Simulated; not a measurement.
# Levels of theory for the phonons of Ca2H3F (built on the sites of a database entry of Ca2H3Br), part 4 of 4

Which level is worth its cost for the vibrations of Ca2H3F (built on the sites of a database entry of Ca2H3Br)?

DFT PBEsol, scalar-relativistic, plane waves, PAW (the session's first sound run).

So far, highest optical mode at the zone centre (no LO-TO term) (cm⁻¹): step 5 (phonons at this level, cutoff 420 eV, level PBEsol, PAW) 1217; step 7 (LDA, PAW, cell volume -5.4 %) 1255; step 9 (PBE, PAW, cell volume +5.7 %) 1190; step 11 (r2SCAN, PAW, cell volume +2.5 %, cutoff 500 eV) 1246; step 13 (PBEsol, another cell shape, cutoff 250 eV) 1212.

The structure was built from a prototype and need not be the compound's stable phase.

**14. Relaxation at the next level, cutoff 420 eV, level revPBE, PAW**

revPBE binds more weakly than PBE, so it marks the soft end of the GGA family. The cell is relaxed at this level first, starting from the base cell; the level goes from PBEsol, PAW to revPBE, PAW.

This step: DFT revPBE, scalar-relativistic, plane waves, PAW.

Input file input.yaml:

```yaml
crystal:
  lattice:
    - [3.6985622529, 2.8315e-06, 0.0]
    - [-1.8492835786, 3.2030474527, 0.0]
    - [0.0, 0.0, 5.5369326374]
  atoms:
    - { symbol: Ca, position: [0.6666666667, 0.3333333333, 0.2352612225] }
    - { symbol: Ca, position: [0.3333333333, 0.6666666667, 0.7647387775] }
    - { symbol: H, position: [0.6666666667, 0.3333333333, 0.8049210194] }
    - { symbol: H, position: [0.3333333333, 0.6666666667, 0.1950789806] }
    - { symbol: H, position: [0.0, 0.0, 0.0] }
    - { symbol: F, position: [0.0, 0.0, 0.5] }
kpoints:
  mp_grid: { grid: [9, 9, 4] }
hamiltonian:
  xc: revpbe
scf:
  occupations: { method: fixed }
output:
  forces: true
  stress: true
  eigenvalues: true
relax:
  adjacent_minimum: "off"
  f_tol: 0.001
  max_steps: 60
  cell: { stress_tol: 0.01 }
```

Started as:

```console
$ dft run input.yaml --threads 8 --pin off --max-ram 14336MiB --backend cpu --events-out ev --progress --plain --runs-dir out
```

Numbers of over 12 decimals in the logs are rounded to 6 here.

The log of the run:

```text
[...]
Crystal: 6 atoms, lattice volume = 65.594 Å³
Basis set: ecut = 420 eV, 1303 PW (Γ), exchange–correlation on 50×50×80 points (8 copies of the dense FFT grid, shifted against one another)
Bands: 21, of which v1, the nominal top of the filled ones, is band 15 counted from 1 (14 counted from 0)
Symmetry: 12 space group operations
[...]
k-points: 43 of 324
[...]
- [-1.886910, 3.268218, -1.1393982387639803e-17]
    - [8.528680692478185e-18, -1.477210828090391e-17, 5.885193]
  atoms:
    - { symbol: Ca, position: [0.666667, 0.333333, 0.226879] }
    - { symbol: Ca, position: [0.333333, 0.666667, 0.773121] }
    - { symbol: H, position: [0.666667, 0.333333, 0.812282] }
    - { symbol: H, position: [0.333333, 0.666667, 0.187718] }
    - { symbol: H, position: [0, 0, 0] }
    - { symbol: F, position: [0, 0, 0.5] }
[key lines of the parts left out:]
SCF converged after 7 iterations
Free energy (F): -4502.448247 eV
Fermi energy:    7.241334 eV
P = ⅓ Tr σ = 0.0009 GPa (0.009 kbar)
```

Elapsed: 6.8 s, on 8 threads of Arm Neoverse V2, shared host; peak memory 0.43 GiB; 44 s of CPU time.

The volume is 12.10 Å³/atom, +10.7 % against the base level.

**15. Phonons at this level, cutoff 420 eV, level revPBE, PAW**

Phonons at this level's own cell.

Input file input.yaml:

```yaml
crystal:
  lattice:
    - [3.7738150893, 2.8891e-06, 0.0]
    - [-1.8869100467, 3.268218292, 0.0]
    - [0.0, 0.0, 5.8851925366]
  atoms:
    - { symbol: Ca, position: [0.6666666667, 0.3333333333, 0.2268793855] }
    - { symbol: Ca, position: [0.3333333333, 0.6666666667, 0.7731206145] }
    - { symbol: H, position: [0.6666666667, 0.3333333333, 0.8122823458] }
    - { symbol: H, position: [0.3333333333, 0.6666666667, 0.1877176542] }
    - { symbol: H, position: [0.0, 0.0, 0.0] }
    - { symbol: F, position: [0.0, 0.0, 0.5] }
kpoints:
  mp_grid: { grid: [9, 9, 4] }
hamiltonian:
  xc: revpbe
scf:
  occupations: { method: fixed }
output:
  eigenvalues: true
phonons:
  method: dfpt
  dielectric: true
  rigid_motions: translations
  raman: true
```

The log of the run:

```text
[...]
Crystal: 6 atoms, lattice volume = 72.586 Å³
Basis set: ecut = 420 eV, 1423 PW (Γ), exchange–correlation on 54×54×80 points (8 copies of the dense FFT grid, shifted against one another)
Bands: 21, of which v1, the nominal top of the filled ones, is band 15 counted from 1 (14 counted from 0)
Symmetry: 12 space group operations
k-points: 95 of 324 (irreducible under 2 space group operations, time reversal used)
[...]
589.13      2           129.0002                 0.0000               —
        727.71      1             0.0000              1828.5107           0.037
        768.23      1             8.8679                 0.0000               —
        932.93      1            35.5702                 0.0000               —
       1133.52      2             0.0000                32.4673           0.750
       1161.25      2            42.5691                 0.0000               —
[key lines of the parts left out:]
SCF converged after 9 iterations
Free energy (F): -4502.448247 eV
Fermi energy:    7.241332 eV
```

It took 4.6 min on 8 threads; peak memory 3 GiB; 35 min of CPU time.

The highest optical mode at the zone centre (no LO-TO term) is 1161.2 cm⁻¹, -56.0 cm⁻¹ against the base run, at a volume +10.7 % from the base. Acoustic zeros apart, the lowest mode solved is real, 98.3 cm⁻¹.

**16. Comparing the runs**

Times are for 8 threads of Arm Neoverse V2, shared host. The series side by side:

| no. | level | highest optical mode at the zone centre (no LO-TO term) (cm⁻¹) | volume per atom (Å³) | lowest optical zone-centre mode (cm⁻¹) | time | memory (GiB) |
| --- | --- | --- | --- | --- | --- | --- |
| 1 | PBEsol, PAW | 1217 | 10.93 | 147.0 | 5.2 min | 3.5 |
| 2 | LDA, PAW | 1255 | 10.34 | 168.6 | 26 s | 0.95 |
| 3 | PBE, PAW | 1190 | 11.56 | 122.0 | 4.3 min | 3.0 |
| 4 | r2SCAN, PAW | 1246 | 11.20 | 154.3 | 1.9 min | 4.9 |
| 5 | PBEsol, PAW, 250 eV | 1212 | 10.92 | 173.2 | 6 min | 4.7 |
| 6 | revPBE, PAW | 1161 | 12.10 | 98.26 | 4.6 min | 3.0 |

**17. The ladder**

All rungs together, with their cost.

Cost is the CPU time of the rung's last relaxation and its phonon run, which differ in method or in what they compute, so the costs are not like for like. Ladder, by row:

| level | volume (Å³/atom) | gap on mesh (eV) | highest optical mode at Γ (cm⁻¹) | lowest solved mode, acoustic zeros apart (cm⁻¹) | highest frequency (cm⁻¹) | zero-point energy (eV/cell) | mean ε∞ | core-minutes |
| --- | --- | --- | --- | --- | --- | --- | --- | --- |
| PBEsol, PAW | 10.93 | 1.313 | 1217 | 147 | – | – | 4.654 | 41.1 |
| LDA, PAW | 10.34 | 1.14 | 1255 | 168.6 | – | – | 4.904 | 3.7 |
| PBE, PAW | 11.56 | 1.566 | 1190 | 122 | – | – | 4.331 | 34.2 |
| r2SCAN, PAW | 11.2 | 2.084 | 1246 | 154.3 | – | – | 3.966 | 15.9 |
| PBEsol, PAW, 250 eV | 10.92 | 1.349 | 1212 | 173.2 | – | – | 4.636 | 48 |
| revPBE, PAW | 12.1 | 1.686 | 1161 | 98.3 | – | – | 4.141 | 36.1 |

**18. Summary of results**

| Property | Result |
| --- | --- |
| highest optical mode at the zone centre (no LO-TO term), PBEsol, PAW | 1217 cm⁻¹ |
| highest optical mode at the zone centre (no LO-TO term), LDA, PAW | 1255 cm⁻¹ |
| highest optical mode at the zone centre (no LO-TO term), PBE, PAW | 1190 cm⁻¹ |
| highest optical mode at the zone centre (no LO-TO term), r2SCAN, PAW | 1246 cm⁻¹ |
| highest optical mode at the zone centre (no LO-TO term), PBEsol, PAW, 250 eV | 1212 cm⁻¹ |
| highest optical mode at the zone centre (no LO-TO term), revPBE, PAW | 1161 cm⁻¹ |

What this shows: Across the rungs the highest optical mode at the zone centre (no LO-TO term) spans 1161 cm⁻¹ (revPBE, PAW) to 1255 cm⁻¹ (LDA, PAW), a spread of 7.7 % of the base value, while the cell spans 10.34 (LDA, PAW) to 12.10 Å³/atom (revPBE, PAW). The phonon runs cost from 3.1 min (LDA, PAW) to 47 min (PBEsol, PAW, 250 eV) of CPU time. The rungs differ in method, mesh or in what they compute (field response, Raman tensors), so these times are not like for like. The lowest optical mode at Γ spans 98 cm⁻¹ (revPBE, PAW) to 173 cm⁻¹ (PBEsol, PAW, 250 eV). With the field response the log warns that the k mesh is coarse for the force constants too, so the frequencies may not be converged. The program warns that a cutoff lies under the one recommended for the potentials. The starting cell was built on a prototype and not taken from a measurement, so the phase need not exist. These are harmonic frequencies at zero temperature: anharmonic shifts, linewidths and thermal expansion are left out.

[Logs are printed without paths, hosts, clocks, repeated set-up lines and the standing remarks that a program may print on its own settings, such as how far it seeks lower states.]

[Hosts, paths, dates, database ids (printed as entryN), source tags and the programs' standing remarks are cut or masked in the printed files.]
